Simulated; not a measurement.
# Static equation of state of random alloy of the zinc-blende GaP-GaAs line, x = 0.625 (64 atoms)

The cell holds 64 atoms: 32 Ga, 12 P and 20 As. Its edges and angles: a = 11.318 Å, b = 11.317 Å, c = 11.318 Å, α = 90.0°, β = 90.0°, γ = 90.0°. It derives from GaP and GaAs. The starting structure: Zinc-blende GaP-GaAs: 64 atoms, 20 of 32 P sites given to As at random, cell and internal coordinates interpolated linearly between the end members (Vegard's rule); not relaxed, displaced by a Gaussian of 0.02 Å. Lattice constants are starting values near those of PBE.

Calculated with an electronic-structure code: Kohn-Sham DFT, PBE, PAW (set soft_2), plane waves; cutoff 420 eV, Γ point, fixed occupations. Cell and atoms were relaxed first, to V0 = 22.651 Å³ an atom at a residual P0 = -0.020 GPa. The cell was then scaled evenly, and the atoms were relaxed at each volume.

| volume (Å³/atom) | pressure (GPa) |
| --- | --- |
| 20.386 | ? |
| 21.292 | 4.855 |
| 21.972 | 2.213 |
| 23.331 | -1.907 |
| 24.010 | -3.504 |

**Question.** Fit the third-order Birch–Murnaghan equation to the rows given and extrapolate to the withheld row.

**Working.**

Take the Eulerian strain f = ½[(V0/V)^(2/3) − 1] and the normalised pressure F = (P − P0) / [3f(1 + 2f)^(5/2)]. The third-order Birch–Murnaghan equation is then the line F = B0 + (3/2)B0(B′ − 4) f, so u = f and v = F.

| u = f | v = F (GPa) |
| --- | --- |
| 0.0210563 | 69.6084 |
| 0.0102567 | 68.9802 |
| -0.00975646 | 67.7338 |
| -0.0190504 | 67.1831 |

With n = 4: mean u = 6.2655e-4, mean v = 68.3764, Σ(u − ū)² = 0.0010051, Σ(u − ū)(v − v̄) = 0.061136. Slope b = 0.061136 / 0.0010051 = 60.826; intercept a = v̄ − b ū = 68.338.

So B0 = a = 68.3 GPa and B′ = 4 + 2b/(3a) = 4.59. At the withheld volume f = 0.03638, F = a + b f = 70.55 GPa, and P = P0 + 3f(1 + 2f)^(5/2) F.

Prediction at 20.386: 9.159 GPa. The run gave 9.135 GPa, so the fit is high by 0.024 GPa (0.26 % of the value).

B′ = 4.6 lies in the range of 3 to 6 that is common for dense crystals. Among the rows given, the largest miss of the fit is at 21.292, by 7.5e-4 GPa (0.0059 % of the range of the table).

Limits: Static cells at zero temperature; the cell shape is held. The program notes that the SCF threshold of these relaxations is loose for the stress. Only the Γ point is sampled, in a cell whose shortest periodic width is 11 Å.

Measured cost of this study's runs, whether or not they are used above (PBE, Ga8As5P3, 64 atoms, k-mesh 1×1×1, cutoff 420 eV), all on 4 threads of Arm Neoverse V1, shared host:

| run | runs | wall time |
| --- | --- | --- |
| SCF and DOS | 1 | 38 s |
| relaxation of atoms | 5 | 44 to 46 s each |

[Hosts, paths, dates, database ids (printed as entryN), source tags and the programs' standing remarks are cut or masked in the printed files.]
